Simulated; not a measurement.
# Simulated STM of Au(111)-(2x1)-Sb, fcc site

Aim: Tersoff-Hamann images and vacuum spectra of Au(111)-(2x1)-Sb, fcc site.

Main program and level: unnamed code; plane-wave DFT, LDA, built-in PAW, in the first sound run; inputs show where later runs differ.

Most raw output is cut from this account.

## (1) The structure

The cell holds 9 atoms: 8 Au and 1 Sb. Its edges and angles: a = 5.770 Å, b = 2.885 Å, c = 26.323 Å, α = 90.0°, β = 90.0°, γ = 60.0°. Vacuum lies along c.

## (2) Relaxing the slab

The structure is relaxed first, because levels and dipoles at a surface follow the positions of the outer atoms.

The input, input.yaml:

```yaml
crystal:
  lattice:
    - [5.7699913345, 0.0, 0.0]
    - [1.4424978336, 2.4984795376, 0.0]
    - [0.0, 0.0, 26.3230030982]
  atoms:
    - { symbol: Au, position: [0.0, 0.0, 0.3229114842] }
    - { symbol: Au, position: [0.5, 0.0, 0.3229114842] }
    - { symbol: Au, position: [0.16666667, 0.33333333, 0.4123993398] }
    - { symbol: Au, position: [0.66666667, 0.33333333, 0.4123993398] }
    - { symbol: Au, position: [0.33333333, 0.66666667, 0.5018871953] }
    - { symbol: Au, position: [0.83333333, 0.66666667, 0.5018871953] }
    - { symbol: Au, position: [0.0, 0.0, 0.5913750508] }
    - { symbol: Au, position: [0.5, 0.0, 0.5913750508] }
    - { symbol: Sb, position: [0.1666666667, 0.3333333333, 0.6770885158] }
kpoints:
  mp_grid: { grid: [6, 11, 1] }
hamiltonian:
  xc: lda
scf:
  occupations: { method: fermi_dirac, width: 0.1 }
  convergence: { dr2_threshold: 1.0e-08 }
efield:
  axis: 3
  dipole_correction: true
  ramp_position: 0.97
  ramp_width: 0.06
relax:
  f_tol: 0.015
  max_steps: 90
  constraints: [{ sites: [0, 1, 2, 3] }]
output:
  write_potential: true
  write_density: true
  volumetric_format: npy
```

Run with:

```
dft run input.yaml --threads 4 --pin off --max-ram 6144MiB --backend cpu --events-out ev --progress --plain --runs-dir out
```

It took 5.1 min on 4 threads of Arm Neoverse N1, shared host; peak memory 1.6 GiB.

Step by step:

| step | energy less that of the first step (eV) | largest force component (eV/Å) |
| --- | --- | --- |
| 1 | 0.0000 | 0.4631 |
| 2 | -0.0648 | 0.3071 |
| 3 | -0.0796 | 0.0973 |
| 4 | -0.0827 | 0.0253 |
| 5 | -0.0829 | 0.0042 |

The atoms that moved most (Å):

| atom | dx | dy | dz | length |
| --- | --- | --- | --- | --- |
| Sb9 | 0.198 | -0.105 | -0.153 | 0.271 |
| Au8 | 0.046 | -0.017 | -0.100 | 0.112 |
| Au5 | -0.002 | 0.007 | -0.064 | 0.064 |
| Au7 | -0.043 | 0.033 | -0.021 | 0.058 |
| Au6 | 0.006 | 0.001 | -0.028 | 0.029 |

This step gave:

```
energy at zero smearing        : -109253.6207 eV
work function, upper face      : 4.258 eV
work function, lower face      : 5.547 eV
dipole along the normal        : 0.1026 e·Å
step between the vacuum levels : -1.288 eV
```

The relaxation took 5 steps and lowered the energy by 0.083 eV; the largest force on the free atoms ends at 0.0042 eV/Å.

The work function of the upper face is 4.26 eV.

## (3) Band densities for the images

This step: plane-wave DFT, LDA, built-in PAW; Tersoff-Hamann images.

In the Tersoff-Hamann model the current follows the density of the states between the Fermi level and the bias, at the tip's place. That density is a faint tail, so the mesh is dense, empty bands are added and converged tightly, and narrow windows give the spectrum.

The input, input.yaml:

```yaml
crystal:
  lattice:
    - [5.7699913345, 0.0, 0.0]
    - [1.4424978336, 2.4984795376, 0.0]
    - [0.0, 0.0, 26.3230030982]
  atoms:
    - { symbol: Au, position: [0.0, 0.0, 0.3229114842] }
    - { symbol: Au, position: [0.5, 0.0, 0.3229114842] }
    - { symbol: Au, position: [0.16666667, 0.33333333, 0.4123993398] }
    - { symbol: Au, position: [0.66666667, 0.33333333, 0.4123993398] }
    - { symbol: Au, position: [0.3322650448, 0.6693660678, 0.4994536615] }
    - { symbol: Au, position: [0.8343620526, 0.667029519, 0.5008068692] }
    - { symbol: Au, position: [-0.0107037821, 0.0133332641, 0.5905898456] }
    - { symbol: Au, position: [0.5097648619, -0.0069224819, 0.5875587714] }
    - { symbol: Sb, position: [0.2114519686, 0.2911590494, 0.6712684718] }
kpoints:
  mp_grid: { grid: [12, 24, 1] }
hamiltonian:
  xc: lda
scf:
  occupations: { method: fermi_dirac, width: 0.05 }
  convergence: { dr2_threshold: 1.0e-09 }
  n_extra_bands: 20
efield:
  axis: 3
  dipole_correction: true
  ramp_position: 0.97
  ramp_width: 0.06
output:
  band_densities:
    - { e_range: [-0.1, 0] }
    - { e_range: [-0.5, 0] }
    - { e_range: [-1.0, 0] }
    - { e_range: [0, 0.1] }
    - { e_range: [0, 0.5] }
    - { e_range: [0, 1.0] }
    - { e_range: [-2.0, -1.8] }
    - { e_range: [-1.8, -1.6] }
    - { e_range: [-1.6, -1.4] }
    - { e_range: [-1.4, -1.2] }
    - { e_range: [-1.2, -1.0] }
    - { e_range: [-1.0, -0.8] }
    - { e_range: [-0.8, -0.6] }
    - { e_range: [-0.6, -0.4] }
    - { e_range: [-0.4, -0.2] }
    - { e_range: [-0.2, 0.0] }
    - { e_range: [0.0, 0.2] }
    - { e_range: [0.2, 0.4] }
    - { e_range: [0.4, 0.6] }
    - { e_range: [0.6, 0.8] }
    - { e_range: [0.8, 1.0] }
    - { e_range: [1.0, 1.2] }
    - { e_range: [1.2, 1.4] }
    - { e_range: [1.4, 1.6] }
    - { e_range: [1.6, 1.8] }
    - { e_range: [1.8, 2.0] }
  band_residual_tolerance: 0.0001
  dos: { projected: true, e_range: [-5, 4] }
  write_potential: true
  write_density: true
  volumetric_format: npy
```

Wall time 7.7 min (4 threads); peak memory 5.3 GiB; 30 min of CPU time.

Numbers from this step:

| Item | Value |
| --- | --- |
| energy at zero smearing | -109253.6248 eV |
| work function, upper face | 4.292 eV |
| work function, lower face | 5.543 eV |
| dipole along the normal | 0.09965 e·Å |
| decay constant at -0.1 V | 1.192 Å⁻¹ |
| decay constant at -0.5 V | 1.244 Å⁻¹ |
| decay constant at -1 V | 1.242 Å⁻¹ |
| decay constant at +0.1 V | 1.131 Å⁻¹ |
| decay constant at +0.5 V | 1.152 Å⁻¹ |
| decay constant at +1 V | 1.118 Å⁻¹ |
| step between the vacuum levels | -1.251 eV |

Tip height over the top atom over a1 and a2. Constant current at the density 1.036e-05 e/Å^3, sample bias +0.1 V.

Ten even steps from '_' (3.08 Å) to '@' (3.72 Å):
```
##%%%%@@@@@@%%%%##**==--........::--++**
##%%%%@@@@@@%%%%##++==--::......::==++**
##%%%%@@@@@@%%##**++==--........--==++**
##%%%%@@@@%%%%##**++==--......::--==++**
##%%@@@@@@%%%%##**++==::......::--==++##
%%%%@@@@@@%%%%##**++==::........--==**##
%%%%@@@@@@@@%%##**++--::..__....--==**##
%%@@@@@@@@@@%%##**++--::..____..--==**##
%%@@@@@@@@@@%%##**++--::..____..--==**##
%%@@@@@@@@@@%%##**++--::______..::==++##
%%@@@@@@@@@@%%##**++--::______..::==++##
%%@@@@@@@@@@%%%%**++--::______..::==++##
%%@@@@@@@@@@@@%%**++--::________::--++##
%%@@@@@@@@@@@@%%##++==::________::--++**
##%%@@@@@@@@@@%%##++==::..______::--++**
##%%@@@@@@@@@@%%##++==::..______::--++**
##%%@@@@@@@@@@%%##**==::..______::--++**
##%%@@@@@@@@@@%%##**==--..____..::--++**
##%%@@@@@@@@@@%%##**==--..____..::--++**
##%%%%@@@@@@%%%%##**==--....__..::--++**
```
Columns: a1 from 0 to 0.95; rows upwards: a2 from 0 to 0.95.

Tip height over the top atom over a1 and a2. Constant current at the density 4.860e-06 e/Å^3, sample bias -0.1 V.

Values in Å, 12 rows by 16 columns, each cell a mean:
```
3.55 3.58 3.59 3.59 3.58 3.55 3.51 3.46 3.40 3.35 3.31 3.31 3.35 3.41 3.46 3.51
3.57 3.59 3.59 3.58 3.55 3.53 3.49 3.44 3.39 3.34 3.32 3.32 3.37 3.43 3.49 3.54
3.60 3.61 3.60 3.58 3.54 3.51 3.47 3.42 3.37 3.33 3.31 3.32 3.38 3.44 3.51 3.56
3.63 3.64 3.62 3.59 3.55 3.50 3.45 3.40 3.35 3.31 3.29 3.31 3.37 3.45 3.53 3.59
3.64 3.66 3.65 3.62 3.56 3.51 3.45 3.39 3.33 3.29 3.27 3.29 3.36 3.45 3.53 3.60
3.65 3.67 3.67 3.64 3.59 3.52 3.46 3.39 3.32 3.28 3.25 3.27 3.34 3.43 3.52 3.60
3.65 3.68 3.69 3.66 3.61 3.55 3.48 3.41 3.33 3.27 3.24 3.25 3.31 3.40 3.50 3.58
3.64 3.68 3.69 3.67 3.63 3.57 3.50 3.42 3.34 3.28 3.24 3.24 3.29 3.38 3.48 3.56
3.62 3.66 3.68 3.67 3.64 3.59 3.52 3.44 3.36 3.29 3.25 3.24 3.28 3.36 3.45 3.54
3.59 3.63 3.66 3.66 3.64 3.59 3.53 3.46 3.38 3.31 3.27 3.25 3.29 3.35 3.43 3.51
3.56 3.61 3.63 3.64 3.62 3.59 3.53 3.47 3.39 3.33 3.28 3.27 3.30 3.36 3.43 3.50
3.55 3.59 3.61 3.62 3.60 3.57 3.53 3.47 3.40 3.34 3.30 3.29 3.33 3.38 3.44 3.50
```
Columns: a1 from 0 to 0.95; rows upwards: a2 from 0 to 0.95.

Tip height over the top atom over a1 and a2. Constant current at the density 2.223e-05 e/Å^3, sample bias -0.5 V.

Values in Å, 12 rows by 16 columns, each cell a mean:
```
3.51 3.55 3.58 3.60 3.61 3.60 3.58 3.53 3.46 3.38 3.30 3.26 3.27 3.32 3.39 3.46
3.53 3.56 3.58 3.59 3.58 3.57 3.55 3.51 3.44 3.37 3.30 3.27 3.29 3.35 3.42 3.48
3.56 3.58 3.59 3.58 3.57 3.55 3.52 3.49 3.42 3.36 3.30 3.27 3.30 3.37 3.44 3.51
3.59 3.61 3.62 3.60 3.58 3.54 3.50 3.46 3.39 3.33 3.28 3.25 3.29 3.37 3.46 3.53
3.61 3.64 3.65 3.63 3.60 3.55 3.50 3.44 3.37 3.30 3.25 3.23 3.28 3.37 3.46 3.54
3.62 3.66 3.67 3.66 3.62 3.57 3.51 3.44 3.36 3.28 3.23 3.21 3.26 3.35 3.45 3.54
3.61 3.66 3.69 3.68 3.65 3.60 3.54 3.46 3.36 3.27 3.21 3.18 3.23 3.32 3.43 3.53
3.60 3.66 3.69 3.70 3.67 3.63 3.57 3.49 3.38 3.28 3.20 3.17 3.21 3.30 3.40 3.51
3.58 3.64 3.68 3.70 3.68 3.65 3.59 3.51 3.40 3.30 3.21 3.17 3.19 3.28 3.38 3.48
3.55 3.61 3.66 3.68 3.68 3.66 3.61 3.54 3.43 3.33 3.24 3.18 3.20 3.27 3.36 3.45
3.52 3.58 3.63 3.66 3.67 3.65 3.61 3.55 3.45 3.35 3.27 3.21 3.22 3.28 3.36 3.44
3.51 3.56 3.60 3.63 3.64 3.63 3.60 3.55 3.46 3.37 3.29 3.23 3.24 3.30 3.37 3.44
```
Columns: a1 from 0 to 0.95; rows upwards: a2 from 0 to 0.95.

Tip height over the top atom over a1 and a2. Constant current at the density 4.939e-05 e/Å^3, sample bias -1 V.

Ten even steps from '0' (3.17 Å) to '9' (3.69 Å):
```
67888888765421112345
67888888765421112345
67888887765421112356
77888887765421112456
78888877665321112456
78888877654321112456
78888887654321112456
88999887654321012457
88999887654310012457
88999987654210012456
88999987654210002356
78999998754210001356
78999998764310001356
78999998764310001346
78999998765310001246
78999998765320001245
68899998765321001245
67899998865421001245
67889998765421001245
67889988765421011345
```
Columns: a1 from 0 to 0.95; rows upwards: a2 from 0 to 0.95.

Density over a1 and a2. Constant height 3.5 Å over the top atom, sample bias -1 V.

Ten even steps from '0' (2.47 × 1e-5 e/Å³) to '9' (8.15 × 1e-5 e/Å³):
```
45677777643210001123
45677776543210001123
55667766543210001234
56677665543210001234
56777665432210001234
56777665432110001234
67777765432110001234
67888765432100001235
67888765432100001235
67899876432100001235
68999876432100000234
67999986532100000134
67999987542100000134
57899987542100000124
57899987643100000124
56899987643100000123
56789987643210000123
46788987653210000123
45678887653210000123
45678887643210000123
```
Columns: a1 from 0 to 0.95; rows upwards: a2 from 0 to 0.95.

The local density of states 4 A over the top atom by energy, zero at the Fermi level; values in e/(Å³ eV):

| energy (eV) | mean over the cell | over Sb (atom 9) | over Au (atom 7) |
| --- | --- | --- | --- |
| -1.90 | 4.0e-6 | 6.7e-6 | 4.4e-6 |
| -1.70 | 9.4e-6 | 1.5e-5 | 9.5e-6 |
| -1.50 | 6.6e-6 | 1.0e-5 | 6.5e-6 |
| -1.30 | 1.0e-5 | 1.6e-5 | 1.0e-5 |
| -1.10 | 8.6e-6 | 1.3e-5 | 9.5e-6 |
| -0.90 | 1.3e-5 | 1.8e-5 | 1.5e-5 |
| -0.70 | 1.7e-5 | 2.4e-5 | 1.8e-5 |
| -0.50 | 1.4e-5 | 2.2e-5 | 1.4e-5 |
| -0.30 | 1.5e-5 | 2.3e-5 | 1.5e-5 |
| -0.10 | 1.2e-5 | 1.9e-5 | 1.3e-5 |
| -0.05 | 1.5e-5 | 2.2e-5 | 1.6e-5 |
| 0.05 | 3.4e-5 | 5.3e-5 | 3.9e-5 |
| 0.10 | 3.3e-5 | 5.1e-5 | 3.7e-5 |
| 0.30 | 2.8e-5 | 4.1e-5 | 2.6e-5 |
| 0.50 | 1.7e-5 | 2.7e-5 | 1.8e-5 |
| 0.70 | 3.1e-5 | 4.2e-5 | 3.0e-5 |
| 0.90 | 3.3e-5 | 4.0e-5 | 3.2e-5 |
| 1.10 | 5.3e-5 | 8.0e-5 | 5.5e-5 |
| 1.30 | 4.9e-5 | 6.1e-5 | 5.3e-5 |
| 1.50 | 4.6e-5 | 6.2e-5 | 4.9e-5 |
| 1.70 | 7.3e-5 | 1.0e-4 | 7.3e-5 |
| 1.90 | 6.4e-5 | 7.0e-5 | 6.6e-5 |

States from 0 to 1 eV. The planar mean of the window's density by height over the top atom:

| height over the top atom (Å) | planar mean of the window's density (e/Å³) |
| --- | --- |
| 1.50 | 0.00650 |
| 1.75 | 0.00396 |
| 2.00 | 0.00236 |
| 2.25 | 0.00138 |
| 2.50 | 8.0e-4 |
| 2.75 | 4.6e-4 |
| 3.00 | 2.7e-4 |
| 3.25 | 1.5e-4 |
| 3.50 | 8.7e-5 |
| 3.75 | 5.0e-5 |
| 4.00 | 2.8e-5 |
| 4.25 | 1.6e-5 |
| 4.50 | 9.3e-6 |
| 4.75 | 5.3e-6 |
| 5.00 | 3.1e-6 |
| 5.25 | 1.8e-6 |
| 5.50 | 1.0e-6 |
| 5.75 | 5.8e-7 |
| 6.00 | 3.3e-7 |
| 6.25 | 1.9e-7 |
| 6.50 | 1.1e-7 |
| 6.75 | 6.5e-8 |
| 7.00 | 3.7e-8 |

Projected DOS per atom over height of the atomic layer and energy from the Fermi level. Layers: Au2 Au2 Au2 Au2 Sb from below.

Ten even steps from '_' (0.13 states/eV) to '@' (2.89 states/eV), each cell a mean:
```
__________
________..
________..
__________
________..
__________
________..
________::
________::
________::
________::
________::
________..
::....__..
@@@@##::..
%%##++--..
@@==++==__
%%==%%**..
%%++++##..
@@++==**..
%%%%##@@..
++####@@..
```
Columns: height of the atomic layer (Å) from 8.5 to 17.7; rows upwards: energy from the Fermi level (eV) from -4.97 to 3.92.

Band density in the ca plane at fractional y = 0.291, with atoms of Au and Sb within 0.2 Å of it.

Ten steps, logarithmic in the rise over the least value, from '0' (0.00 × 1e-2 Å⁻³) to '9' (1.19 × 1e-2 Å⁻³), each cell a mean:
```
65334554444456554555544556654321000000000000
76445555543344444566654344443211000000000000
65446787554333334556543222222110000000000000
55457797664333333344332212221100000000000000
44358898865433322222322222221100000000000000
43346898765444333223332333322110000000000000
33335787654455433333333444432210000000000000
54334565544565543444434566543210000000000000
75333444444455443466535677654321000000000000
75334666443333433456546777665321000000000000
54345787543334443344446666555431000000000000
33346798743334443222235468656532100000000000
22356798643344443322235557676532100000000000
33346798533455544333335677886532100000000000
33345676444555554443335678876431000000000000
```
Columns run along c (16.0 Å, from fractional 0.33 to 0.93 of the cell), rows up along a (5.8 Å). Atoms in or near the plane, at fractional coordinates: Au at (0.41, 0.17), Au at (0.41, 0.67), Sb at (0.67, 0.21).

Band density in the ca plane at fractional y = 0.291, with atoms of Au and Sb within 0.2 Å of it.

Ten steps, logarithmic in the rise over the least value, from '0' (0.000 Å⁻³) to '9' (0.053 Å⁻³), each cell a mean:
```
76434444444566655678755566654321000000000000
76434555544566655678754445443211000000000000
65445676554555555567654333332110000000000000
54457888765455444555543222221100000000000000
44458999865444444444443222221100000000000000
54457898764444444455543333322110000000000000
65445676654455444567654444443210000000000000
76434555444566544678755666654321000000000000
75434444444566544688656788765421000000000000
65444565444566544577657888876532100000000000
54445687644455443455567777677542100000000000
44456798754444443334467678777542100000000000
44457898754444443334456667677542100000000000
54446787544444444455556777887532100000000000
75445665444555555567655778876431000000000000
```
Columns run along c (16.0 Å, from fractional 0.33 to 0.93 of the cell), rows up along a (5.8 Å). Atoms in or near the plane, at fractional coordinates: Au at (0.41, 0.17), Au at (0.41, 0.67), Sb at (0.67, 0.21).

Band density in the ca plane at fractional y = 0.291, with atoms of Au and Sb within 0.2 Å of it.

Ten steps, logarithmic in the rise over the least value, from '0' (0.00 Å⁻³) to '9' (0.12 Å⁻³), each cell a mean:
```
76434444444566655678755566654321000000000000
76434554444566555678764444443211000000000000
65345676544455545567754333322110000000000000
54357898754444444455543222221100000000000000
44358999864444444444433222221100000000000000
54357898864444444455543333322110000000000000
55445677654455444567654444443210000000000000
75434555444566544678755666654321000000000000
75433444434566544688656777765421000000000000
65434565444556544577656787776532100000000000
54445687644455443455557767676532100000000000
44456798754444433334457678667542100000000000
44457898754444443334456667677542100000000000
54446787544444444455556777776532100000000000
65435665444555555566655778776431000000000000
```
Columns run along c (16.0 Å, from fractional 0.33 to 0.93 of the cell), rows up along a (5.8 Å). Atoms in or near the plane, at fractional coordinates: Au at (0.41, 0.17), Au at (0.41, 0.67), Sb at (0.67, 0.21).

By hand: a state at energy E under a flat barrier decays with κ = 0.512 √(barrier in eV) Å⁻¹. For the window at +0.1 V the mean barrier is 4.29 − (+0.05) = 4.24 eV, so κ = 1.06 Å⁻¹ for states at the zone centre; the fit gives 1.13 Å⁻¹. It is larger, as for states with momentum along the surface, which decay faster.

Over the biases and setpoints the corrugation runs from 0.46 to 0.65 Å.

## (4) Another functional: hamiltonian.xc = "pbe"

This step: plane-wave DFT, PBE, built-in PAW; Tersoff-Hamann images, but for the change named below.

The geometry is kept and the functional is PBE; other changes against the main runs: but for the change named below files.

input.yaml, the sections that differ from step 3:

```yaml
hamiltonian:
  xc: pbe
output:
  band_densities: [{ e_range: [-0.5, 0] }, { e_range: [0, 0.5] }]
  write_potential: true
  write_density: true
  volumetric_format: npy
# crystal, kpoints, scf, efield: as in step 3
```

Wall time 6.9 min (4 threads); peak memory 5.3 GiB.

This step gave:

```
energy at zero smearing        : -111677.6338 eV
work function, upper face      : 4.046 eV
work function, lower face      : 5.122 eV
dipole along the normal        : 0.08575 e·Å
decay constant at -0.5 V       : 1.205 Å⁻¹
decay constant at +0.5 V       : 1.111 Å⁻¹
step between the vacuum levels : -1.076 eV
```

Tip height over the top atom over a1 and a2. Constant current at the density 2.456e-05 e/Å^3, sample bias -0.5 V.

Ten even steps from '0' (3.14 Å) to '9' (3.70 Å):
```
67788888765432112345
67778887765432122355
67777777765432223456
77777777665432223456
77887776655432223456
78888776654322123467
88888776654321123467
88998876554321123467
89999877654211113467
89999887653210012467
89999987654210012457
89999987654210002357
89999998754210001356
78999998764310001346
78999998765310001346
78999998765320001245
67899998875421001245
67889998875421001245
67889998875431111345
67788888775432112345
```
Columns: a1 from 0 to 0.95; rows upwards: a2 from 0 to 0.95.

Tip height over the top atom over a1 and a2. Constant current at the density 4.846e-05 e/Å^3, sample bias +0.5 V.

Values in Å, 12 rows by 16 columns, each cell a mean:
```
3.53 3.58 3.61 3.63 3.64 3.62 3.57 3.51 3.41 3.32 3.25 3.21 3.24 3.31 3.39 3.46
3.55 3.58 3.61 3.62 3.62 3.59 3.55 3.49 3.40 3.32 3.25 3.22 3.26 3.34 3.42 3.49
3.57 3.61 3.62 3.62 3.60 3.58 3.53 3.47 3.39 3.31 3.24 3.22 3.27 3.35 3.44 3.51
3.60 3.63 3.64 3.64 3.61 3.57 3.52 3.45 3.36 3.29 3.22 3.21 3.27 3.36 3.46 3.54
3.62 3.66 3.67 3.66 3.62 3.58 3.52 3.44 3.35 3.27 3.20 3.19 3.25 3.35 3.46 3.55
3.63 3.68 3.69 3.68 3.65 3.59 3.52 3.44 3.34 3.25 3.19 3.17 3.23 3.34 3.45 3.55
3.63 3.68 3.71 3.70 3.67 3.62 3.54 3.46 3.34 3.25 3.17 3.14 3.20 3.31 3.43 3.54
3.62 3.68 3.71 3.71 3.69 3.64 3.56 3.48 3.36 3.25 3.17 3.13 3.18 3.28 3.40 3.51
3.59 3.66 3.70 3.71 3.69 3.65 3.58 3.49 3.37 3.27 3.18 3.13 3.16 3.25 3.37 3.48
3.56 3.63 3.68 3.70 3.69 3.66 3.59 3.51 3.39 3.29 3.20 3.14 3.17 3.24 3.35 3.45
3.54 3.61 3.66 3.68 3.68 3.65 3.60 3.52 3.41 3.30 3.22 3.17 3.19 3.25 3.34 3.44
3.52 3.58 3.63 3.66 3.66 3.64 3.59 3.52 3.41 3.32 3.23 3.19 3.21 3.28 3.36 3.44
```
Columns: a1 from 0 to 0.95; rows upwards: a2 from 0 to 0.95.

The work function comes to 4.05 eV, -0.25 eV from the first level.

[end of part 1 of 2]

[Logs are printed without paths, hosts, clocks, repeated set-up lines and the standing remarks that a program may print on its own settings, such as how far it seeks lower states.]

[Hosts, paths, dates, database ids (printed as entryN), source tags and the programs' standing remarks are cut or masked in the printed files.]
